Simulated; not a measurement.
## Decaying states in the gap of AlCuTeS

Aim: relax a made-up compound, AlCuTeS, and see how good a tunnel barrier it would be. It is built by putting S for part of the Te in the AlCuTe2 structure of space group I-42d, with the volume rescaled by atomic radii. The parent structure comes from the Materials Project.

Program: an electronic-structure code. Level of theory: LDA DFT, plane waves, PAW files, in the first sound run; inputs show where later runs differ. Results are calculated unless marked as measured.

The structure was built from a prototype and need not be the compound's stable phase.

## 1. The structure

Symmetry: Cc, No. 9, monoclinic system. Conventional cell: a = 8.220 Å, b = 8.220 Å, c = 7.096 Å, α = 90.00°, β = 125.39°, γ = 90.00°. Nearest to Al lie 2 Te at 2.54 Å and 2 S at 2.54 Å. Cu has 2 Te at 2.49 Å and 2 S at 2.49 Å nearest. Te has 2 Cu at 2.49 Å and 2 Al at 2.54 Å nearest. S has 2 Cu at 2.49 Å and 2 Al at 2.54 Å nearest. It derives from AlCuTe2. S for part of the Te in the AlCuTe2 structure of space group I-42d. Farther neighbours and most contacts between anions are not listed.

As a file:

```cif
data_structure
_symmetry_space_group_name_H-M 'Cc'
_symmetry_Int_Tables_number 9
_cell_length_a 8.2200
_cell_length_b 8.2200
_cell_length_c 7.0962
_cell_angle_alpha 90.000
_cell_angle_beta 125.393
_cell_angle_gamma 90.000
_cell_volume 390.86
loop_
_atom_site_label
_atom_site_type_symbol
_atom_site_symmetry_multiplicity
_atom_site_Wyckoff_symbol
_atom_site_fract_x
_atom_site_fract_y
_atom_site_fract_z
_atom_site_occupancy
Al1 Al 4 a 0.62500 0.87500 0.00000 1
Cu1 Cu 4 a 0.12500 0.87500 0.00000 1
Te1 Te 4 a 0.74582 0.62082 0.25000 1
S1 S 4 a 0.75418 0.87082 0.75000 1
```

## 2. Cell and atoms at rest

The substituted atoms don't fit the parent's cell, so cell and atoms relax together. A small smearing keeps the run stable in case the gap closes on the way.

The input, input.yaml:

```yaml
crystal:
  lattice:
    - [-2.9061925632, 2.9061925632, 5.7847690313]
    - [2.9061925632, -2.9061925632, 5.7847690313]
    - [2.9061925632, 2.9061925632, -5.7847690313]
  atoms:
    - { symbol: Al, position: [0.5, 0.5, 0.0] }
    - { symbol: Al, position: [0.25, 0.75, 0.5] }
    - { symbol: Cu, position: [0.0, 0.0, 0.0] }
    - { symbol: Cu, position: [0.75, 0.25, 0.5] }
    - { symbol: Te, position: [0.11664375, 0.125, 0.49164375] }
    - { symbol: S, position: [0.875, 0.36664375, 0.99164375] }
    - { symbol: Te, position: [0.375, 0.88335625, 0.00835625] }
    - { symbol: S, position: [0.63335625, 0.625, 0.50835625] }
kpoints:
  mp_grid: { grid: [6, 6, 6] }
scf:
  occupations: { method: gaussian, width: 0.03 }
hamiltonian:
  xc: lda
output:
  forces: true
  stress: true
relax:
  f_tol: 0.02
  max_steps: 60
  cell: {}
```

The run is started by

```
> dft run input.yaml --threads 2 --pin off --max-ram 4096MiB --backend cpu --events-out ev --progress --plain --runs-dir out
```

Numbers of over 12 decimals in the logs are rounded to 6 here.

Output:

```text
Engine: dft, x86_64-unknown-linux-gnu
Pseudopotentials: kind: paw
Pseudopotential: Al, paw, valence charge 3, recommended cutoff 420 eV (normal), Al.paw
Pseudopotential: Cu, paw, valence charge 19, recommended cutoff 420 eV (normal), Cu.paw
Pseudopotential: Te, paw, valence charge 16, recommended cutoff 420 eV (normal), Te.paw
Pseudopotential: S, paw, valence charge 6, recommended cutoff 420 eV (normal), S.paw
Functional definition: SPW92
  exchange = slater_x
  correlation = pw_c
Crystal: 8 atoms, lattice volume = 195.432 Å³
Basis set: ecut = 420 eV, 3811 PW (Γ)
Bands: 53, of which v1, the nominal top of the filled ones, is band 44 counted from 1 (43 counted from 0)
Symmetry: 2 space group operations
Space group: Cc (ITA 9), of the structure as read, at distance tolerance 5.8e-5 Å
k-points: 68 of 216 (time reversal used)
Non-local potential: Al, projectors of the file, l = 0: 2, l = 1: 2, l = 2: 1
Non-local potential: Cu, projectors of the file, l = 0: 3, l = 1: 2, l = 2: 3, l = 3: 1
Non-local potential: Te, projectors of the file, l = 0: 2, l = 1: 2, l = 2: 2, l = 3: 2
Non-local potential: S, projectors of the file, l = 0: 2, l = 1: 2, l = 2: 2
PAW form: soft (Blöchl's): semilocal exchange-correlation on the pseudo side does not see the compensation charge
PAW frozen core: Al, regenerated for the run's functional, and the local potential with it (the file was generated under x = pbe(κ = 0.804, μ = 0.219515), c = pbe(β = 0.066725))
PAW frozen core: Cu, regenerated for the run's functional, and the local potential with it (the file was generated under x = pbe(κ = 0.804, μ = 0.219515), c = pbe(β = 0.066725))
PAW frozen core: Te, regenerated for the run's functional, and the local potential with it (the file was generated under x = pbe(κ = 0.804, μ = 0.219515), c = pbe(β = 0.066725))
PAW frozen core: S, regenerated for the run's functional, and the local potential with it (the file was generated under x = pbe(κ = 0.804, μ = 0.219515), c = pbe(β = 0.066725))
PAW one-centre angular grid: Al, 110 points (default); XC on 64 Gauss nodes
PAW one-centre angular grid: Cu, 590 points (default); XC on 64 Gauss nodes
PAW one-centre angular grid: Te, 590 points (default); XC on 64 Gauss nodes
PAW one-centre angular grid: S, 110 points (default); XC on 64 Gauss nodes
Initial density: superposition of atomic densities (neutral atoms: chi_scale 0, normalization atom), corrected by the library's trained network
Initial wavefunctions: pseudopotential atomic-orbital guess
Functional: x = slater, c = lda
SCF iter   1: F=—  HF=-29533.542142 eV  |F-HF|=—  |Δ(HF+E_count)|=         —  Δρ=8.26e-3  dr2=7.64e-2  ethr=1.77e-3  ⟨swp⟩=7.6  Hψ=15175  notcnv=0  defer=9
preconditioner: auto → Resta (q_TF=auto, 2.389 Å⁻¹)  ε∞=7.3  [insulator: Δε(μ)=0.831 eV  Ē_g=7.619 eV  σ=0.030 eV  W_gap=1.00  n_scr=36 (ndim 8)  ℏωp=19.2 eV  f_vac=0.043  D(μ)=0.00/eV (n_scr^D=0)  ε∞_Penn≈7.3]
SCF iter   2: F=—  HF=-29533.536527 eV  |F-HF|=—  |Δ(HF+E_count)|=   5.61e-3  Δρ=6.01e-3  dr2=6.12e-2  ethr=8.69e-5  ⟨swp⟩=2.1  Hψ=7521  notcnv=0  defer=236
SCF iter   3: F=—  HF=-29533.523919 eV  |F-HF|=—  |Δ(HF+E_count)|=   1.26e-2  Δρ=2.88e-3  dr2=9.95e-3  ethr=6.96e-5  ⟨swp⟩=2.0  Hψ=4866  notcnv=0  defer=236
SCF iter   4: F=—  HF=-29533.521436 eV  |F-HF|=—  |Δ(HF+E_count)|=   2.48e-3  Δρ=7.64e-4  dr2=8.45e-4  ethr=1.13e-5  ⟨swp⟩=2.0  Hψ=4490  notcnv=0  defer=236
SCF iter   5: F=—  HF=-29533.521290 eV  |F-HF|=—  |Δ(HF+E_count)|=   1.47e-4  Δρ=1.03e-4  dr2=2.80e-5  ethr=9.60e-7  ⟨swp⟩=2.0  Hψ=4799  notcnv=0  defer=236
SCF iter   6: F=—  HF=-29533.521279 eV  |F-HF|=—  |Δ(HF+E_count)|=   1.06e-5  Δρ=3.56e-5  dr2=3.36e-6  ethr=3.18e-8  ⟨swp⟩=2.1  Hψ=5031  notcnv=0  defer=236
SCF iter   7: F=—  HF=-29533.521279 eV  |F-HF|=—  |Δ(HF+E_count)|=   3.72e-7  Δρ=1.50e-5  dr2=3.90e-7  ethr=3.82e-9  ⟨swp⟩=2.9  Hψ=5939  notcnv=0  defer=236
SCF iter   8: F=-29533.521279 eV  HF=-29533.521279 eV  |F-HF|=3.21e-8  |Δ(HF+E_count)|=   2.91e-8  Δρ=5.55e-6  dr2=5.54e-8  ethr=1.14e-10  ⟨swp⟩=5.0  Hψ=13679  notcnv=0
SCF 1 converged in 8 iterations: F = -29533.521279 eV  dr2 = 5.54e-8
  greatest PAW one-centre occupation: 1.000 electrons in one spin orbital (limit 2), on the Cu atom at site 3 (counted from 0), in its partial waves of l = 0
relax step   1: F+E_penalty+E_count = -29533.52127927 eV  Δ(F+E_penalty+E_count) = +0.000e0 eV  max|allowed force component| = 2.191e0 eV/Å  Δτ_max = 0.0000 Å  P = -5.690 GPa  Ω = 195.432 Å³  (8 SCF iters, dr2 threshold 1.00e-7 eV, accepted)
Crystal: 8 atoms, lattice volume = 180.983 Å³
Basis set: ecut = 420 eV, 3557 PW (Γ)
Initial density: handed on by an earlier stage of this run
Initial wavefunctions: those handed on with the density
iter 1 solved again at ethr=1.74e-4 eV; its pass at ethr=3.10e-3 eV (dr2=1.53e-1 eV) is discarded
SCF iter   1: F=—  HF=-29534.755557 eV  |F-HF|=—  |Δ(HF+E_count)|=         —  Δρ=1.09e-2  dr2=1.55e-1  ethr=1.74e-4  ⟨swp⟩=2.5  Hψ=17381  notcnv=0
preconditioner: auto → Resta (q_TF=auto, 2.419 Å⁻¹)  ε∞=7.2  [insulator: Δε(μ)=1.058 eV  Ē_g=7.974 eV  σ=0.030 eV  W_gap=1.00  n_scr=36 (ndim 8)  ℏωp=19.9 eV  f_vac=0.012  D(μ)=0.00/eV (n_scr^D=0)  ε∞_Penn≈7.2]
SCF iter   2: F=—  HF=-29534.741631 eV  |F-HF|=—  |Δ(HF+E_count)|=   1.39e-2  Δρ=7.74e-3  dr2=7.87e-2  ethr=1.74e-4  ⟨swp⟩=2.3  Hψ=5382  notcnv=0
SCF iter   3: F=—  HF=-29534.726690 eV  |F-HF|=—  |Δ(HF+E_count)|=   1.49e-2  Δρ=4.75e-3  dr2=3.26e-2  ethr=8.95e-5  ⟨swp⟩=2.0  Hψ=5640  notcnv=0  defer=223
SCF iter   4: F=—  HF=-29534.720867 eV  |F-HF|=—  |Δ(HF+E_count)|=   5.82e-3  Δρ=1.66e-3  dr2=5.57e-3  ethr=3.70e-5  ⟨swp⟩=2.0  Hψ=4466  notcnv=0  defer=223
SCF iter   5: F=—  HF=-29534.719843 eV  |F-HF|=—  |Δ(HF+E_count)|=   1.02e-3  Δρ=5.34e-4  dr2=5.62e-4  ethr=6.33e-6  ⟨swp⟩=2.7  Hψ=5248  notcnv=0  defer=223
SCF iter   6: F=—  HF=-29534.719733 eV  |F-HF|=—  |Δ(HF+E_count)|=   1.10e-4  Δρ=1.97e-4  dr2=5.66e-5  ethr=6.39e-7  ⟨swp⟩=2.3  Hψ=4806  notcnv=0  defer=223
SCF iter   7: F=-29534.719725 eV  HF=-29534.719725 eV  |F-HF|=9.99e-8  |Δ(HF+E_count)|=   7.84e-6  Δρ=1.90e-5  dr2=7.48e-7  ethr=9.09e-10  ⟨swp⟩=4.2  Hψ=16102  notcnv=0
SCF 2 converged in 7 iterations: F = -29534.719725 eV  dr2 = 7.48e-7
relax step   2: F+E_penalty+E_count = -29534.71972535 eV  Δ(F+E_penalty+E_count) = -1.198e0 eV  max|allowed force component| = 7.577e-1 eV/Å  Δτ_max = 0.1955 Å  P = -3.081 GPa  Ω = 180.983 Å³  energy of the carried Pulay correction = +3.395e-3 eV  (7 SCF iters, dr2 threshold 8.00e-7 eV, accepted)
Crystal: 8 atoms, lattice volume = 167.024 Å³
Basis set: ecut = 420 eV, 3269 PW (Γ)
iter 1 solved again at ethr=2.63e-4 eV; its pass at ethr=3.10e-3 eV (dr2=2.31e-1 eV) is discarded
SCF iter   1: F=—  HF=-29534.957937 eV  |F-HF|=—  |Δ(HF+E_count)|=         —  Δρ=1.36e-2  dr2=2.37e-1  ethr=2.63e-4  ⟨swp⟩=2.4  Hψ=17186  notcnv=0
preconditioner: auto → Resta (q_TF=auto, 2.452 Å⁻¹)  ε∞=7.2  [insulator: Δε(μ)=1.323 eV  Ē_g=8.332 eV  σ=0.030 eV  W_gap=1.00  n_scr=36 (ndim 8)  ℏωp=20.7 eV  f_vac=0.002  D(μ)=0.00/eV (n_scr^D=0)  ε∞_Penn≈7.2]
SCF iter   2: F=—  HF=-29534.917778 eV  |F-HF|=—  |Δ(HF+E_count)|=   4.02e-2  Δρ=3.83e-3  dr2=2.31e-2  ethr=2.63e-4  ⟨swp⟩=2.1  Hψ=5130  notcnv=0
SCF iter   3: F=—  HF=-29534.909299 eV  |F-HF|=—  |Δ(HF+E_count)|=   8.48e-3  Δρ=2.76e-3  dr2=1.21e-2  ethr=2.63e-5  ⟨swp⟩=2.0  Hψ=5778  notcnv=0  defer=226
SCF iter   4: F=—  HF=-29534.907006 eV  |F-HF|=—  |Δ(HF+E_count)|=   2.29e-3  Δρ=5.82e-4  dr2=6.57e-4  ethr=1.37e-5  ⟨swp⟩=2.0  Hψ=5097  notcnv=0  defer=226
SCF iter   5: F=—  HF=-29534.906963 eV  |F-HF|=—  |Δ(HF+E_count)|=   4.33e-5  Δρ=1.13e-4  dr2=2.99e-5  ethr=7.46e-7  ⟨swp⟩=2.3  Hψ=4999  notcnv=0  defer=226
SCF iter   6: F=—  HF=-29534.906967 eV  |F-HF|=—  |Δ(HF+E_count)|=   4.23e-6  Δρ=4.17e-5  dr2=3.22e-6  ethr=3.39e-8  ⟨swp⟩=2.1  Hψ=5211  notcnv=0  defer=226
SCF iter   7: F=-29534.906968 eV  HF=-29534.906968 eV  |F-HF|=1.62e-7  |Δ(HF+E_count)|=   4.93e-7  Δρ=1.25e-5  dr2=2.39e-7  ethr=9.09e-10  ⟨swp⟩=5.0  Hψ=13701  notcnv=0
SCF 3 converged in 7 iterations: F = -29534.906968 eV  dr2 = 2.39e-7
relax step   3: F+E_penalty+E_count = -29534.90696769 eV  Δ(F+E_penalty+E_count) = -1.872e-1 eV  max|allowed force component| = 6.900e-1 eV/Å  Δτ_max = 0.1119 Å  P = +2.387 GPa  Ω = 167.024 Å³  energy of the carried Pulay correction = +6.933e-3 eV  (7 SCF iters, dr2 threshold 8.00e-7 eV, accepted)
[...]
relax step   4: F+E_penalty+E_count = -29534.97994696 eV  Δ(F+E_penalty+E_count) = -7.298e-2 eV  max|allowed force component| = 1.388e-1 eV/Å  Δτ_max = 0.0956 Å  P = -0.100 GPa  Ω = 171.120 Å³  energy of the carried Pulay correction = +5.866e-3 eV  (7 SCF iters, dr2 threshold 8.00e-7 eV, accepted)
[...]
relax step   5: F+E_penalty+E_count = -29534.98703111 eV  Δ(F+E_penalty+E_count) = -7.084e-3 eV  max|allowed force component| = 6.866e-2 eV/Å  Δτ_max = 0.0533 Å  P = -0.077 GPa  Ω = 171.273 Å³  energy of the carried Pulay correction = +5.827e-3 eV  (7 SCF iters, dr2 threshold 8.00e-7 eV, accepted)
[...]
relax step   6: F+E_penalty+E_count = -29534.99885070 eV  Δ(F+E_penalty+E_count) = -1.182e-2 eV  max|allowed force component| = 2.263e-2 eV/Å  Δτ_max = 0.0202 Å  P = -0.016 GPa  Ω = 171.133 Å³  energy of the carried Pulay correction = +5.863e-3 eV  (6 SCF iters, dr2 threshold 8.00e-7 eV, accepted)
[...]
relax step   7: F+E_penalty+E_count = -29534.99903940 eV  Δ(F+E_penalty+E_count) = -1.887e-4 eV  max|allowed force component| = 3.181e-3 eV/Å  Δτ_max = 0.0037 Å  P = +0.001 GPa  Ω = 171.089 Å³  energy of the carried Pulay correction = +5.874e-3 eV  (6 SCF iters, dr2 threshold 3.20e-8 eV, accepted)
Initial wavefunctions: pseudopotential atomic-orbital guess (no wavefunctions were taken with the density)
iter 1 solved again at ethr=2.03e-7 eV; its pass at ethr=3.10e-3 eV (dr2=1.79e-4 eV) is discarded
SCF iter   1: F=—  HF=-29534.994086 eV  |F-HF|=—  |Δ(HF+E_count)|=         —  Δρ=1.58e-4  dr2=5.15e-6  ethr=2.03e-7  ⟨swp⟩=4.0  Hψ=25622  notcnv=0
preconditioner: auto → Resta (q_TF=auto, 2.442 Å⁻¹)  ε∞=7.1  [insulator: Δε(μ)=1.388 eV  Ē_g=8.301 eV  σ=0.030 eV  W_gap=1.00  n_scr=36 (ndim 8)  ℏωp=20.5 eV  f_vac=0.007  D(μ)=0.00/eV (n_scr^D=0)  ε∞_Penn≈7.1]
SCF iter   2: F=—  HF=-29534.994120 eV  |F-HF|=—  |Δ(HF+E_count)|=   3.38e-5  Δρ=1.13e-4  dr2=1.25e-5  ethr=5.85e-9  ⟨swp⟩=2.0  Hψ=6596  notcnv=0
SCF iter   3: F=—  HF=-29534.994121 eV  |F-HF|=—  |Δ(HF+E_count)|=   1.05e-6  Δρ=9.75e-5  dr2=6.60e-6  ethr=5.85e-9  ⟨swp⟩=2.0  Hψ=6596  notcnv=0
SCF iter   4: F=—  HF=-29534.994119 eV  |F-HF|=—  |Δ(HF+E_count)|=   2.03e-6  Δρ=1.03e-5  dr2=7.42e-8  ethr=5.85e-9  ⟨swp⟩=2.0  Hψ=6489  notcnv=0
SCF iter   5: F=—  HF=-29534.994119 eV  |F-HF|=—  |Δ(HF+E_count)|=   1.43e-9  Δρ=5.09e-6  dr2=1.74e-8  ethr=8.43e-11  ⟨swp⟩=2.0  Hψ=6052  notcnv=0
SCF iter   6: F=—  HF=-29534.994119 eV  |F-HF|=—  |Δ(HF+E_count)|=   4.24e-9  Δρ=7.64e-7  dr2=3.33e-10  ethr=1.98e-11  ⟨swp⟩=2.0  Hψ=4634  notcnv=0
SCF iter   7: F=-29534.994119 eV  HF=-29534.994119 eV  |F-HF|=3.64e-12  |Δ(HF+E_count)|=  1.06e-10  Δρ=7.40e-8  dr2=7.83e-12  ethr=1.00e-12  ⟨swp⟩=5.0  Hψ=13754  notcnv=0
SCF 8 converged in 7 iterations: F = -29534.994119 eV  dr2 = 7.83e-12
relax step   8: F+E_penalty+E_count = -29534.99411913 eV  Δ(F+E_penalty+E_count) = +4.920e-3 eV  max|allowed force component| = 3.183e-3 eV/Å  Δτ_max = 0.0000 Å  P = -0.013 GPa  Ω = 171.089 Å³  stress off target by 2.19e-2 GPa  SCF on the basis re-selected at this cell (its energy is not comparable with the rows above)  (7 SCF iters)
basis re-selected at this cell: Δ(F+E_penalty+E_count) = +4.920e-3 eV, ΔP = -0.014 GPa vs the last step (what re-selecting the basis moved, of the pressure what is left beyond the Pulay correction that the steps carried, after the strain that the cell walked since its last selection, with what the two solves' SCF thresholds leave and, on support functions, any second-order correction that the steps lacked; it is no m [...]
SCF converged after 7 iterations
Free energy (F): -29534.994119 eV
Harris-Foulkes:  -29534.994119 eV  (|F-HF|=3.64e-12)
Internal energy: -29534.994119 eV  (E = F + TS)
E sigma→0 (E₀):  -29534.994119 eV
Fermi energy:    8.991855 eV
--- Per-component energies (eV) ---
  E_band       = -1514.750362
  E_kinetic    = 1232.459878
  E_local      = -15642.773286  (includes V_loc(G=0)·N_el)
  E_nonlocal   = 273.537958
  E_hartree    = 7504.913090
  E_xc         = -698.263728
  E_vxc        = -676.632073  (∫ρ·V_xc dr)
  E_paw        = -14243.593514  (= ΣΔE_a)
  E_vpaw       = -1711.169036  (= ΣTr[D̂ρ^β])
  E_aug_tail   = 0.000004  (compensation charges beyond the density's cutoff)
  E_ewald      = -7963.948992
  E_core_change = 2.674471  (= ΣΔE_core)
  E_smearing   = -0.000000  (= −TS)
  E_closure    = -0.000000  (closes the sum)
  Σ components = -29534.994119   (vs F -29534.994119, Δ=0.00e0)
--- Forces (eV/Å), atoms counted from 1 ---
  atom   1  Al    -0.00070379    -0.00115047     0.00118721
  atom   2  Al     0.00115047     0.00070379     0.00118721
  atom   3  Cu     0.00014795    -0.00032643    -0.00202743
  atom   4  Cu     0.00032643    -0.00014795    -0.00202743
  atom   5  Te    -0.00269038    -0.00174189     0.00318287
  atom   6  S      0.00187354     0.00184597    -0.00234260
  atom   7  Te     0.00174189     0.00269038     0.00318287
  atom   8  S     -0.00184597    -0.00187354    -0.00234260
  max |Σ_I F_I| component: 1.38e-7 eV/Å
--- Stress (GPa, compression-positive) ---
       -0.010528      -0.011396       0.001403
       -0.011396      -0.010528      -0.001403
        0.001403      -0.001403      -0.018391
  P = ⅓ Tr σ = -0.0131 GPa (-0.131 kbar)
--- Relaxed structure (7 steps of the walk, 7 accepted, 1 SCFs on fresh bases) ---
  F+E_penalty+E_count = -29534.99411913 eV   max|allowed force component| = 3.183e-3 eV/Å   (the final SCF, on the basis selected at the relaxed cell)
  cell:  # Å, volume = 171.0894 Å³
    - [-2.745792, 2.745792, 5.515627]
    - [2.809879, -2.809879, 5.580020]
    - [2.743595, 2.807682, -5.547824]
  atoms:
    - { symbol: Al, position: [0.543059, 0.496754, 0.039256] }
    - { symbol: Al, position: [0.253803, 0.707498, 0.460744] }
    - { symbol: Cu, position: [-0.051461, -0.00188539, -0.053005] }
    - { symbol: Cu, position: [0.751545, 0.301120, 0.553005] }
    - { symbol: Te, position: [0.114433, 0.121495, 0.486935] }
    - { symbol: S, position: [0.879862, 0.369530, 0.998599] }
    - { symbol: Te, position: [0.377498, 0.884559, 0.013065] }
    - { symbol: S, position: [0.631262, 0.620930, 0.501401] }
```

Wall time 1.7 min (2 threads of Intel Xeon 6975P-C (Granite Rapids), shared host); peak memory 0.86 GiB.

Step by step:

```csv
step,energy less that of the first step (eV),largest force component (eV/Å),pressure (GPa),volume (Å³)
1,0.0000,2.1913,-5.69,195.43
2,-1.1984,0.7577,-3.08,180.98
3,-1.3857,0.6900,2.39,167.02
4,-1.4587,0.1388,-0.10,171.12
5,-1.4658,0.0687,-0.08,171.27
6,-1.4776,0.0226,-0.02,171.13
7,-1.4778,0.0032,0.00,171.09
8*,-1.4728,0.0032,-0.01,171.09
```

Relaxation steps marked * repeat the geometry before them on a plane-wave basis chosen anew for their cell, so energy and pressure can jump there.

Forces are held to the 2 operations that the run works with; a distortion that breaks them can't arise in this run.

```csv
cell as run,before,after,change
a (Å),7.096,6.745,-4.9 %
b (Å),7.096,6.850,-3.5 %
c (Å),7.096,6.796,-4.2 %
α (°),131.65,131.97,+0.2 %
β (°),131.65,131.58,-0.1 %
γ (°),70.79,70.60,-0.3 %
volume (Å³/atom),24.43,21.39,-12.5 %
```

The atoms that moved most (Å, as changes of fractional coordinates times the final cell):

```csv
atom,dx,dy,dz,length
Cu3,-0.009,-0.285,0.000,0.285
Cu4,0.285,0.009,0.000,0.285
Al1,-0.020,0.238,0.002,0.238
Al2,-0.238,0.020,0.002,0.238
S8,-0.025,-0.014,0.004,0.029
S6,0.014,0.025,0.004,0.029
Te7,0.009,0.017,-0.006,0.020
Te5,-0.017,-0.009,-0.006,0.020
```

This step gave:

| Quantity | Value |
| --- | --- |
| free energy | -29534.9941 eV |
| Fermi energy | 8.992 eV |
| pressure | -0.01315 GPa |

The largest force component on a free atom ends at 0.0032 eV/Å.

[end of part 1 of 2]

[Logs are printed without paths, hosts, clocks, repeated set-up lines and the standing remarks that a program may print on its own settings, such as how far it seeks lower states.]

[Hosts, paths, dates, database ids (printed as entryN), source tags and the programs' standing remarks are cut or masked in the printed files.]
